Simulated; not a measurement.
Records of electronic-structure calculations.

```
Phonons of Re-W-Re stack of (111) layers
1.0
     2.73940    0.00000    0.00000
    -1.36970    2.37239    0.00000
     0.00000    0.00000   32.99454
Re W
2 1
Direct
  0.00000 0.00000 0.16799
  0.66667 0.33333 0.30474
  0.33333 0.66667 0.23636
# method: DFT PBE, scalar-relativistic, plane waves, PAW
# program: unnamed code
# settings of one run: cutoff 420 eV, 9×9×1 k-mesh, Methfessel-Paxton occupations, smearing width 0.2 eV, 3×3×1 q-mesh
# cost: 6 runs, 3 min in all on 4 threads of Arm Neoverse V2, shared host (the runs of this entry)
# notes: Values taken over the cell’s volume include its vacuum. The program’s warnings: symmetry narrowed by fft grid and vibrations at or below zero. No spin–orbit coupling, which matters for Re and W. The structure is a hand-built model. The structure was built by hand as an ordered model, and its stability against other phases was not tested.
# phonon run of the rows without a label of their own: PBE, q 3×3×1, k 9×9×1
# softest mode on the q mesh: -68.7 cm⁻¹ at q = (-0.333, 0, 0)
# highest frequency, solved or plainly interpolated: 241 cm⁻¹
```

[Logs are printed without paths, hosts, clocks, repeated set-up lines and the standing remarks that a program may print on its own settings, such as how far it seeks lower states.]

[Hosts, paths, dates, database ids (printed as entryN), source tags and the programs' standing remarks are cut or masked in the printed files.]
